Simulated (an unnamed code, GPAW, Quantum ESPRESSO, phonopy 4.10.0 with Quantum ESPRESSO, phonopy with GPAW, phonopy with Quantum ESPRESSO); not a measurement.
## Sr3Cd (Pm-3m): frozen phonons in the unit cell

Is this structure of Sr3Cd (Pm-3m) stable at the zone centre, and do the programs agree?

Method: DFT PBE, scalar-relativistic, plane waves, PseudoDojo norm-conserving pseudopotentials (first level), in Quantum ESPRESSO 7.5.

The structure was built from a prototype and need not be the compound's stable phase.

## 1. The starting structure

The structure is cubic, space group Pm-3m (No. 221). Conventional cell: a = 5.641 Å, b = 5.641 Å, c = 5.641 Å, α = 90.00°, β = 90.00°, γ = 90.00°. Cd has 12 Sr at 3.99 Å nearest. Nearest to Sr lie 8 Sr at 3.99 Å and 4 Cd at 3.99 Å. Farther neighbours are not listed.

## 2. A probe with smearing

A cheap run with smearing and empty bands tells whether the crystal has a gap, which sets the smearing width and the k meshes later on.

This step: DFT PBE, scalar-relativistic, plane waves, PAW; PAW set soft_1 (unnamed code).

input.yaml

```yaml
crystal:
  lattice:
    - [5.64119285, 0.0, 0.0]
    - [0.0, 5.64119285, 0.0]
    - [0.0, 0.0, 5.64119285]
  atoms:
    - { symbol: Cd, position: [0.0, 0.0, 0.0] }
    - { symbol: Sr, position: [0.0, 0.5, 0.5] }
    - { symbol: Sr, position: [0.5, 0.0, 0.5] }
    - { symbol: Sr, position: [0.5, 0.5, 0.0] }
kpoints:
  mp_grid: { grid: [4, 4, 4] }
hamiltonian:
  xc: pbe
  pseudopotentials: { kind: paw, paw: { folder: soft_1 } }
scf:
  occupations: { method: gaussian, width: 0.1 }
output:
  forces: true
  stress: true
  eigenvalues: true
```

On the command line:

```sh
$ dft run input.yaml --threads 4 --pin off --max-ram 9216MiB --backend cpu --events-out ev --progress --plain --runs-dir out
```

Numbers of over 12 decimals in the logs are rounded to 6 here.

Output:

```text
Engine: dft, aarch64-unknown-linux-gnu
Pseudopotentials: kind: paw
Pseudopotential: Cd, paw, valence charge 20, recommended cutoff 420 eV (normal), soft_1/Cd.paw
Pseudopotential: Sr, paw, valence charge 10, recommended cutoff 420 eV (normal), soft_1/Sr.paw
Functional definition: PBE
  parameter kappa = 0.804
  parameter beta = 0.066725
  exchange = pbe_x(kappa = kappa, mu = beta*pi^2/3)
  correlation = pbe_c(beta = beta)
Crystal: 4 atoms, lattice volume = 179.520 Å³
Basis set: ecut = 420 eV, 3431 PW (Γ), exchange–correlation on 80×80×80 points (8 copies of the dense FFT grid, shifted against one another)
Bands: 30, of which v1, the nominal top of the filled ones, is band 25 counted from 1 (24 counted from 0)
Symmetry: 48 space group operations
Space group: Pm-3m (ITA 221), of the structure as read, at distance tolerance 5.6e-5 Å
k-points: 10 of 64
[...]
Σ components = -18887.504220   (vs F -18887.504220, Δ=0.00e0)
--- Forces (eV/Å), atoms counted from 1 ---
  atom   1  Cd    -0.00000000     0.00000000    -0.00000000
  atom   2  Sr    -0.00000000    -0.00000000     0.00000000
  atom   3  Sr    -0.00000000     0.00000000     0.00000000
  atom   4  Sr    -0.00000000     0.00000000    -0.00000000
  max |Σ_I F_I| component: 8.55e-30 eV/Å
--- Stress (GPa, compression-positive) ---
       -0.706583       0.000000       0.000000
        0.000000      -0.706583       0.000000
        0.000000       0.000000      -0.706583
  P = ⅓ Tr σ = -0.7066 GPa (-7.066 kbar)
--- Band table (eV; the first three rows and the last of 10) ---
  k-point 0: bands = [... 21 lower, 1.7619, 4.8087, 6.5128, 6.5128, 7.1603, 7.1603, 7.1603, 7.2579, ... 1 higher]
  k-point 1: bands = [... 21 lower, 2.0851, 4.6007, 5.8262, 6.7869, 6.7869, 6.8911, 7.2948, 7.6331, ... 1 higher]
  k-point 2: bands = [... 21 lower, 2.6550, 3.7855, 6.1071, 6.6056, 6.6056, 7.4720, 7.5212, 7.8625, ... 1 higher]
  k-point 9: bands = [... 21 lower, 3.1120, 5.7241, 5.7241, 5.7241, 6.1733, 6.1733, 6.1733, 6.7992, ... 1 higher]
[key lines of the parts left out:]
SCF converged after 9 iterations
Free energy (F): -18887.504220 eV
Fermi energy:    6.346040 eV
```

It took 1.5 s on 4 threads of Arm Neoverse V2, shared host; peak memory 0.43 GiB.

Worked out from the results:

- pressure: -0.7066 GPa
- volume per atom: 44.88 Å³
- gap on the k-mesh: 0 eV

No gap opens on this mesh, so smearing is kept; the start stands at -0.71 GPa.

## 3. Relaxing the cell, Quantum ESPRESSO PBE

A level has its own equilibrium cell, which is sought here; levels that aren't relaxed below take the first one's cell. Plane waves with PseudoDojo NC potentials: the basis doesn't move with the atoms and converges with the cutoff.

This step: DFT PBE, scalar-relativistic, plane waves, PseudoDojo norm-conserving pseudopotentials (Quantum ESPRESSO 7.5).

relax.py

```python
import os
import numpy as np
from ase.io import read, write
from ase.calculators.espresso import Espresso, EspressoProfile
from ase.constraints import FixSymmetry
from ase.optimize import BFGS
from ase.filters import FrechetCellFilter

def calculator(label):
    return Espresso(profile=EspressoProfile(command='mpirun -n 4 pw.x -nk 4', pseudo_dir=os.path.abspath('pseudo')), directory=label,
                    pseudopotentials={'Cd': 'Cd.upf', 'Sr': 'Sr.upf'}, kpts=(8, 8, 8),
                    input_data=dict(ecutwfc=107.0, ecutrho=428.0, occupations='smearing', smearing='fd', degauss=0.00735, conv_thr=1e-10,
                                    mixing_beta=0.7, electron_maxstep=200, tprnfor=True, tstress=True, disk_io='none'))

atoms = read('POSCAR')
atoms.set_constraint(FixSymmetry(atoms, symprec=1e-3))
atoms.calc = calculator('relax')
opt = BFGS(FrechetCellFilter(atoms), trajectory='relax.traj')
if not opt.run(fmax=0.002, steps=80):
    raise RuntimeError('relaxation not converged')
print('cell', atoms.cell.cellpar().round(4), 'volume per atom', round(atoms.get_volume() / len(atoms), 4))
```

POSCAR

```
Cd Sr
 1.0000000000000000
     5.6411928500000004    0.0000000000000000    0.0000000000000000
     0.0000000000000000    5.6411928500000004    0.0000000000000000
     0.0000000000000000    0.0000000000000000    5.6411928500000004
 Cd  Sr 
   1   3
Direct
  0.0000000000000000  0.0000000000000000  0.0000000000000000
  0.0000000000000000  0.5000000000000000  0.5000000000000000
  0.5000000000000000  0.0000000000000000  0.5000000000000000
  0.5000000000000000  0.5000000000000000  0.0000000000000000
```

On the command line:

```sh
$ python relax.py
```

Output:

```text
[clock times left out]
Step          Energy          fmax
BFGS:    0    -7565.986389        0.159965
BFGS:    1    -7565.987460        0.153932
BFGS:    2    -7566.000102        0.009844
BFGS:    3    -7566.000160        0.000355
cell [ 5.5613  5.5613  5.5613 90.     90.     90.    ] volume per atom 42.999
```

Step by step:

| step | energy less that of the first step (eV) | volume (Å³) |
| --- | --- | --- |
| 1 | 0.0000 | 179.52 |
| 2 | -0.0011 | 179.21 |
| 3 | -0.0137 | 171.54 |
| 4 | -0.0138 | 172.00 |

| conventional cell, symmetrised | before | after | change |
| --- | --- | --- | --- |
| a (Å) | 5.641 | 5.561 | -1.4 % |
| b (Å) | 5.641 | 5.561 | -1.4 % |
| c (Å) | 5.641 | 5.561 | -1.4 % |
| volume (Å³/atom) | 44.88 | 43.00 | -4.2 % |

The relaxed structure:

```cif
data_structure
_symmetry_space_group_name_H-M 'P 1'
_symmetry_Int_Tables_number 1
_cell_length_a 5.5613
_cell_length_b 5.5613
_cell_length_c 5.5613
_cell_angle_alpha 90.000
_cell_angle_beta 90.000
_cell_angle_gamma 90.000
_cell_volume 172.00
loop_
_atom_site_label
_atom_site_type_symbol
_atom_site_fract_x
_atom_site_fract_y
_atom_site_fract_z
_atom_site_occupancy
Cd1 Cd 0.00000 0.00000 0.00000 1
Sr2 Sr 0.00000 0.50000 0.50000 1
Sr3 Sr 0.50000 0.00000 0.50000 1
Sr4 Sr 0.50000 0.50000 0.00000 1
```

Worked out from the results:

```yaml
volume_per_atom: 43.00 Å³
```

The cutoff is raised for this step, since the stress converges more slowly than the forces and a low one would shrink the cell.

## 4. Forces on displaced atoms, Quantum ESPRESSO PBE (own cell)

At the zone centre all cells move alike, so single atoms of the unit cell are moved, by 0.02 Å along the few directions that symmetry leaves unlike.

forces.py

```python
import os
import numpy as np
from ase.io import read, write
from ase.calculators.espresso import Espresso, EspressoProfile
from glob import glob

def calculator(label):
    return Espresso(profile=EspressoProfile(command='mpirun -n 4 pw.x -nk 4', pseudo_dir=os.path.abspath('pseudo')), directory=label,
                    pseudopotentials={'Cd': 'Cd.upf', 'Sr': 'Sr.upf'}, kpts=(8, 8, 8),
                    input_data=dict(ecutwfc=94.0, ecutrho=376.0, occupations='smearing', smearing='fd', degauss=0.00735, conv_thr=1e-10,
                                    mixing_beta=0.7, electron_maxstep=200, tprnfor=True, tstress=False, disk_io='none'))

forces = []
for name in sorted(glob('POSCAR-*')):
    atoms = read(name, format='vasp')
    atoms.calc = calculator(name.replace('POSCAR', 'disp'))
    forces.append(atoms.get_forces())
    print(name, 'energy', round(atoms.get_potential_energy(), 6), 'eV  largest force', round(float(abs(forces[-1]).max()), 5), 'eV/A', flush=True)
np.save('forces.npy', np.array(forces))
```

POSCAR

```
Cd Sr
 1.0000000000000000
     5.5612539000000023    0.0000000000000000    0.0000000000000000
     0.0000000000000000    5.5612539000000023    0.0000000000000000
     0.0000000000000000    0.0000000000000000    5.5612539000000023
 Cd  Sr 
   1   3
Direct
  0.0000000000000000  0.0000000000000000  0.0000000000000000
  0.0000000000000000  0.4999999999999999  0.4999999999999999
  0.4999999999999999  0.0000000000000000  0.4999999999999999
  0.4999999999999999  0.4999999999999999  0.0000000000000000
```

displace.py

```python
import phonopy
from phonopy.interface.calculator import read_crystal_structure, write_supercells_with_displacements

cell, info = read_crystal_structure('POSCAR', interface_mode='vasp')
ph = phonopy.Phonopy(cell, supercell_matrix=[1, 1, 1], primitive_matrix='P')
ph.generate_displacements(distance=0.02)
write_supercells_with_displacements('vasp', ph.supercell, ph.supercells_with_displacements)
ph.save('phonopy_disp.yaml')
print(len(ph.supercells_with_displacements), 'displaced supercells of', len(ph.supercell), 'atoms')
```

On the command line:

```sh
$ python displace.py
$ python forces.py
```

Output:

```text
POSCAR-001 energy -7565.99372 eV  largest force 0.00796 eV/A
POSCAR-002 energy -7565.993286 eV  largest force 0.05213 eV/A
```

The largest force components lie between 0.0080 and 0.052 eV/Å.

## 5. Force constants by phonopy, Quantum ESPRESSO PBE (own cell)

Forces over shifts give the constants, symmetry fills in the rest, and the drift of the forces is removed so that the acoustic modes vanish at Γ.

phonons.py

```python
import numpy as np
import phonopy

ph = phonopy.load('phonopy_disp.yaml', produce_fc=False, is_nac=False)
f = np.load('forces.npy')
ph.forces = f - f.mean(axis=1, keepdims=True)
ph.produce_force_constants()
ph.symmetrize_force_constants()
ph.run_qpoints([[0, 0, 0]])
print('THz', np.round(ph.qpoints.frequencies[0], 3))
ph.set_irreps([0, 0, 0], degeneracy_tolerance=0.05)
ph.show_irreps()
```

On the command line:

```sh
$ python phonons.py
```

Output:

```text
THz [-0.    -0.    -0.     1.041  1.041  1.041  1.82   1.82   1.82   3.814
  3.814  3.814]

-------------------------------
  Irreducible representations
-------------------------------
q-point: [0. 0. 0.]
Point group: m-3m
Point group at q-point: m-3m

Original rotation matrices:

     1         2         3         4         5         6
 --------  --------  --------  --------  --------  --------
  1  0  0  -1  0  0   0 -1  0   0  1  0  -1  0  0   1  0  0
  0  1  0   0 -1  0   1  0  0  -1  0  0   0 -1  0   0  1  0
  0  0  1   0  0 -1   0  0  1   0  0 -1   0  0  1   0  0 -1

     7         8         9        10        11        12
 --------  --------  --------  --------  --------  --------
  0  1  0   0 -1  0   1  0  0  -1  0  0   0 -1  0   0  1  0
 -1  0  0   1  0  0   0 -1  0   0  1  0  -1  0  0   1  0  0
  0  0  1   0  0 -1   0  0 -1   0  0  1   0  0 -1   0  0  1

    13        14        15        16        17        18
 --------  --------  --------  --------  --------  --------
 -1  0  0   1  0  0   0  1  0   0 -1  0   0  0  1   0  0 -1
  0  1  0   0 -1  0   1  0  0  -1  0  0   1  0  0  -1  0  0
  0  0 -1   0  0  1   0  0 -1   0  0  1   0  1  0   0 -1  0

    19        20        21        22        23        24
 --------  --------  --------  --------  --------  --------
  0  0  1   0  0 -1   0  0  1   0  0 -1   0  0  1   0  0 -1
  0 -1  0   0  1  0  -1  0  0   1  0  0   0  1  0   0 -1  0
  1  0  0  -1  0  0   0 -1  0   0  1  0  -1  0  0   1  0  0

    25        26        27        28        29        30
 --------  --------  --------  --------  --------  --------
  0  0 -1   0  0  1   0  0 -1   0  0  1   0  0 -1   0  0  1
  1  0  0  -1  0  0   0 -1  0   0  1  0  -1  0  0   1  0  0
  0 -1  0   0  1  0  -1  0  0   1  0  0   0  1  0   0 -1  0

    31        32        33        34        35        36
 --------  --------  --------  --------  --------  --------
  0  0 -1   0  0  1   0  1  0   0 -1  0   1  0  0  -1  0  0
[...]
37        38        39        40        41        42
 --------  --------  --------  --------  --------  --------
[...]
43        44        45        46        47        48
 --------  --------  --------  --------  --------  --------
[...]
Transformation matrix:

 1.000  0.000  0.000
 0.000  1.000  0.000
 0.000  0.000  1.000

Rotation matrices after transformation matrix:

     E         i        C4        S4       C4^2       sgh
 --------  --------  --------  --------  --------  --------
[...]
C4        S4       C4^2       sgh       C2        sgd
 --------  --------  --------  --------  --------  --------
[...]
C4^2       sgh       C2        sgd       C3        S6
 --------  --------  --------  --------  --------  --------
[...]
C2        sgd       C3        S6        C4        S4
 --------  --------  --------  --------  --------  --------
[...]
C3        S6        C2        sgd       C3        S6
 --------  --------  --------  --------  --------  --------
[...]
C4        S4        C3        S6        C4        S4
 --------  --------  --------  --------  --------  --------
[...]
0  1  0   0 -1  0   0  0  1   0  0 -1   0  0  1   0  0 -1
  1  0  0  -1  0  0   1  0  0  -1  0  0   0 -1  0   0  1  0

    C3        S6        C2        sgd       C3        S6
 --------  --------  --------  --------  --------  --------
  0 -1  0   0  1  0  -1  0  0   1  0  0   0 -1  0   0  1  0
  0  0  1   0  0 -1   0  0  1   0  0 -1   0  0 -1   0  0  1
 -1  0  0   1  0  0   0  1  0   0 -1  0   1  0  0  -1  0  0

    C2        sgd       C3        S6        C4        S4
 --------  --------  --------  --------  --------  --------
 -1  0  0   1  0  0   0  1  0   0 -1  0   1  0  0  -1  0  0
  0  0 -1   0  0  1   0  0 -1   0  0  1   0  0 -1   0  0  1
  0 -1  0   0  1  0  -1  0  0   1  0  0   0  1  0   0 -1  0

Character table:

  1 (  -0.000): T1u
    ( 3,   0.0) ( 3, 180.0) ( 1,   0.0) ( 1, 180.0) ( 1, 180.0) ( 1,   0.0)
    ( 1,   0.0) ( 1, 180.0) ( 1, 180.0) ( 1,   0.0) ( 1, 180.0) ( 1,   0.0)
    ( 1, 180.0) ( 1,   0.0) ( 1, 180.0) ( 1,   0.0) ( 0,   0.0) ( 0,   0.0)
    ( 1, 180.0) ( 1,   0.0) ( 0,   0.0) ( 0,   0.0) ( 1,   0.0) ( 1, 180.0)
    ( 0,   0.0) ( 0,   0.0) ( 1, 180.0) ( 1,   0.0) ( 0,   0.0) ( 0,   0.0)
    ( 1,   0.0) ( 1, 180.0) ( 0,   0.0) ( 0,   0.0) ( 1,   0.0) ( 1, 180.0)
    ( 0,   0.0) ( 0,   0.0) ( 1, 180.0) ( 1,   0.0) ( 0,   0.0) ( 0,   0.0)
    ( 1, 180.0) ( 1,   0.0) ( 0,   0.0) ( 0,   0.0) ( 1,   0.0) ( 1, 180.0)

  4 (   1.041): T1u
    ( 3,   0.0) ( 3, 180.0) ( 1,   0.0) ( 1, 180.0) ( 1, 180.0) ( 1,   0.0)
    ( 1,   0.0) ( 1, 180.0) ( 1, 180.0) ( 1,   0.0) ( 1, 180.0) ( 1,   0.0)
    ( 1, 180.0) ( 1,   0.0) ( 1, 180.0) ( 1,   0.0) ( 0,   0.0) ( 0,   0.0)
    ( 1, 180.0) ( 1,   0.0) ( 0,   0.0) ( 0,   0.0) ( 1,   0.0) ( 1, 180.0)
    ( 0,   0.0) ( 0,   0.0) ( 1, 180.0) ( 1,   0.0) ( 0,   0.0) ( 0,   0.0)
    ( 1,   0.0) ( 1, 180.0) ( 0,   0.0) ( 0,   0.0) ( 1,   0.0) ( 1, 180.0)
    ( 0,   0.0) ( 0,   0.0) ( 1, 180.0) ( 1,   0.0) ( 0,   0.0) ( 0,   0.0)
    ( 1, 180.0) ( 1,   0.0) ( 0,   0.0) ( 0,   0.0) ( 1,   0.0) ( 1, 180.0)

  7 (   1.820): T2u
[...]
10 (   3.814): T1u
    ( 3,   0.0) ( 3, 180.0) ( 1,   0.0) ( 1, 180.0) ( 1, 180.0) ( 1,   0.0)
    ( 1,   0.0) ( 1, 180.0) ( 1, 180.0) ( 1,   0.0) ( 1, 180.0) ( 1,   0.0)
    ( 1, 180.0) ( 1,   0.0) ( 1, 180.0) ( 1,   0.0) ( 0,   0.0) ( 0,   0.0)
    ( 1, 180.0) ( 1,   0.0) ( 0,   0.0) ( 0,   0.0) ( 1,   0.0) ( 1, 180.0)
    ( 0,   0.0) ( 0,   0.0) ( 1, 180.0) ( 1,   0.0) ( 0,   0.0) ( 0,   0.0)
    ( 1,   0.0) ( 1, 180.0) ( 0,   0.0) ( 0,   0.0) ( 1,   0.0) ( 1, 180.0)
    ( 0,   0.0) ( 0,   0.0) ( 1, 180.0) ( 1,   0.0) ( 0,   0.0) ( 0,   0.0)
    ( 1, 180.0) ( 1,   0.0) ( 0,   0.0) ( 0,   0.0) ( 1,   0.0) ( 1, 180.0)
```

Worked out from the results:

```
highest optical zone-centre mode (no LO-TO term) : 127.2 cm⁻¹
lowest optical zone-centre mode                  : 34.71 cm⁻¹
```

No LO-TO term; unit eigenvectors of the mass-weighted matrix. The modes at Γ (shares of kinetic energy by element, %):

| mode | frequency (cm⁻¹) | symmetry | Cd % | Sr % |
| --- | --- | --- | --- | --- |
| 1 | 0.0 | T1u | 30 | 70 |
| 2 | 0.0 | T1u | 30 | 70 |
| 3 | 0.0 | T1u | 30 | 70 |
| 4 | 34.7 | T1u | 70 | 30 |
| 5 | 34.7 | T1u | 70 | 30 |
| 6 | 34.7 | T1u | 70 | 30 |
| 7 | 60.7 | T2u | 0 | 100 |
| 8 | 60.7 | T2u | 0 | 100 |
| 9 | 60.7 | T2u | 0 | 100 |
| 10 | 127.2 | T1u | 0 | 100 |
| 11 | 127.2 | T1u | 0 | 100 |
| 12 | 127.2 | T1u | 0 | 100 |

Displacements in mode 4 (34.7 cm⁻¹), the largest set to 1:
```
Cd1  1.00  0.00  0.00
Sr2 -0.34  0.00  0.00
Sr3 -0.47  0.00  0.00
Sr4 -0.47  0.00  0.00
```

Displacements in mode 10 (127.2 cm⁻¹), the largest set to 1:
```
Cd1 -0.07  0.00  0.00
Sr2  1.00  0.00  0.00
Sr3 -0.46  0.00  0.00
Sr4 -0.46  0.00  0.00
```

The lowest optical mode at Γ lies at 35 cm⁻¹.

## 6. The level's own cell, GPAW PBE

A level has its own equilibrium cell, which is sought here; levels that aren't relaxed below take the first one's cell. Plane waves don't move with the atoms and converge with the cutoff; the PAW setups add fixed atomic parts.

This step: DFT PBE, scalar-relativistic, plane waves, GPAW PAW setups (GPAW 26.7.0).

relax.py

```python
import os
import numpy as np
from ase.io import read, write
from gpaw import GPAW, PW, FermiDirac
from ase.constraints import FixSymmetry
from ase.optimize import BFGS
from ase.filters import FrechetCellFilter

def calculator(label):
    return GPAW(mode=PW(650), xc='PBE', kpts={'size': (8, 8, 8), 'gamma': True}, occupations=FermiDirac(0.1),
                convergence={'forces': 1e-4, 'density': 1e-7}, maxiter=200, txt=label + '.txt')

atoms = read('POSCAR')
atoms.set_constraint(FixSymmetry(atoms, symprec=1e-3))
atoms.calc = calculator('relax')
opt = BFGS(FrechetCellFilter(atoms), trajectory='relax.traj')
if not opt.run(fmax=0.002, steps=80):
    raise RuntimeError('relaxation not converged')
print('cell', atoms.cell.cellpar().round(4), 'volume per atom', round(atoms.get_volume() / len(atoms), 4))
```

POSCAR is that of step 4.

On the command line:

```sh
$ mpirun -n 4 gpaw python relax.py
```

Output:

```text
[clock times left out]
Step          Energy          fmax
BFGS:    0       -6.272149        0.010942
BFGS:    1       -6.272157        0.010488
BFGS:    2       -6.272237        0.000127
cell [ 5.5665  5.5665  5.5665 90.     90.     90.    ] volume per atom 43.1207
cell [ 5.5665  5.5665  5.5665 90.     90.     90.    ] volume per atom 43.1207
cell [ 5.5665  5.5665  5.5665 90.     90.     90.    ] volume per atom 43.1207
cell [ 5.5665  5.5665  5.5665 90.     90.     90.    ] volume per atom 43.1207
```

Little changed from the start: no atom moved by 0.005 Å and no cell edge by 0.1 %.

Worked out from the results:

```yaml
volume_per_atom: 43.12 Å³
```

Its volume is 0.3 % above that of the first level. The cutoff is raised for this step, since the stress converges more slowly than the forces and a low one would shrink the cell.

## 7. Displaced cells, GPAW PBE (own cell)

forces.py

```python
import os
import numpy as np
from ase.io import read, write
from gpaw import GPAW, PW, FermiDirac
from glob import glob
from ase.parallel import parprint, world

def calculator(label):
    return GPAW(mode=PW(500), xc='PBE', kpts={'size': (8, 8, 8), 'gamma': True}, occupations=FermiDirac(0.1),
                convergence={'forces': 1e-4, 'density': 1e-7}, maxiter=200, txt=label + '.txt')

forces = []
for name in sorted(glob('POSCAR-*')):
    atoms = read(name, format='vasp')
    atoms.calc = calculator(name.replace('POSCAR', 'disp'))
    forces.append(atoms.get_forces())
    parprint(name, 'energy', round(atoms.get_potential_energy(), 6), 'eV  largest force', round(float(abs(forces[-1]).max()), 5), 'eV/A', flush=True)
if world.rank == 0:
    np.save('forces.npy', np.array(forces))
```

POSCAR

```
Cd Sr
 1.0000000000000000
     5.5664954999999967    0.0000000000000000    0.0000000000000000
     0.0000000000000000    5.5664954999999967    0.0000000000000000
     0.0000000000000000    0.0000000000000000    5.5664954999999967
 Cd  Sr 
   1   3
Direct
  0.0000000000000000  0.0000000000000000  0.0000000000000000
  0.0000000000000000  0.4999999999999999  0.4999999999999999
  0.4999999999999999  0.0000000000000000  0.4999999999999999
  0.4999999999999999  0.4999999999999999  0.0000000000000000
```

displace.py is that of step 4.

On the command line:

```sh
$ python displace.py
$ mpirun -n 4 gpaw python forces.py
```

Output:

```text
POSCAR-001 energy -6.156897 eV  largest force 0.00788 eV/A
POSCAR-002 energy -6.156451 eV  largest force 0.05223 eV/A
```

Numbers from this step:

```
net force left over, by displaced cell : 3.00e-5, 1.00e-5 eV/Å
```

The largest force components lie between 0.0079 and 0.052 eV/Å.

(Part 1 of 2 ends here.)

[Host names and launcher messages were left out of these logs when they were recorded.]

[Logs are printed without paths, hosts, clocks, repeated set-up lines and the standing remarks that a program may print on its own settings, such as how far it seeks lower states.]

[Hosts, paths, dates, database ids (printed as entryN), source tags and the programs' standing remarks are cut or masked in the printed files.]
